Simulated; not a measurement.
Records of electronic-structure calculations.

```cif
data_cuagw
_symmetry_space_group_name_H-M 'P-6m2'
_symmetry_Int_Tables_number 187
_cell_length_a 4.3412
_cell_length_b 4.3412
_cell_length_c 2.5811
_cell_angle_alpha 90.000
_cell_angle_beta 90.000
_cell_angle_gamma 120.000
_cell_volume 42.13
loop_
_atom_site_label
_atom_site_type_symbol
_atom_site_symmetry_multiplicity
_atom_site_Wyckoff_symbol
_atom_site_fract_x
_atom_site_fract_y
_atom_site_fract_z
_atom_site_occupancy
W1 W 1 a 0.00000 0.00000 0.00000 1
Cu1 Cu 1 d 0.33333 0.66667 0.50000 1
Ag1 Ag 1 f 0.66667 0.33333 0.50000 1
_calc_subject 'Tc of CuAgW in the AlB2 type from its phonons'
_calc_method 'DFT LDA, scalar-relativistic, plane waves, PAW; PAW set soft_1'
_calc_program 'unnamed code'
_calc_settings_of_one_run 'cutoff 420 eV, 6×6×9 k-mesh, Methfessel-Paxton occupations, smearing width 0.2 eV, 18×18×20 scattering mesh, 3×3×3 q-mesh, PAW set soft 1'
_calc_cost '8 runs, 34 min in all on 4 threads of Arm Neoverse V1, shared host (the runs of this entry)'
_calc_notes 'The structure was built from a prototype and need not be the compound’s stable phase. The program’s warnings: eigensolver not converged and phonon interpolation lacks quadrupole term. The resistivity is not converged: the component that moves most changes by 31 % between the two finest meshes at 300 K. No spin–orbit coupling, which matters for W. The structure is a hand-built model. The run’s transport test calls it not converged in the mesh; ρ(300 K) moves by 31 % in the component that moves most. These meshes are coarse. The compound is a prototype filled by a generator; whether it can be made, and whether it orders so, was not tested. μ* is a typed number, phonons are harmonic, and spin fluctuations are left out; at μ* = 0.13 McMillan’s formula turns 1 % in λ into about 5.4 % in Tc.'
_calc_meshes 'q 3×3×3, k 6×6×9, scattering 18×18×20'
_calc_coupling_constant_lambda '0.482'
_calc_log_mean_phonon_energy_omega_log '14.6 meV'
_calc_allen_dynes_tc_at_mu_star_0p1 '1.81 K'
_calc_allen_dynes_tc_at_mu_star_0p13 '1.05 K'
_calc_anisotropic_eliashberg_tc_at_mu_star_0p1 '2.07 K'
_calc_anisotropic_eliashberg_tc_at_mu_star_0p13 '1.31 K'
```

[Logs are printed without paths, hosts, clocks, repeated set-up lines and the standing remarks that a program may print on its own settings, such as how far it seeks lower states.]

[Hosts, paths, dates, database ids (printed as entryN), source tags and the programs' standing remarks are cut or masked in the printed files.]
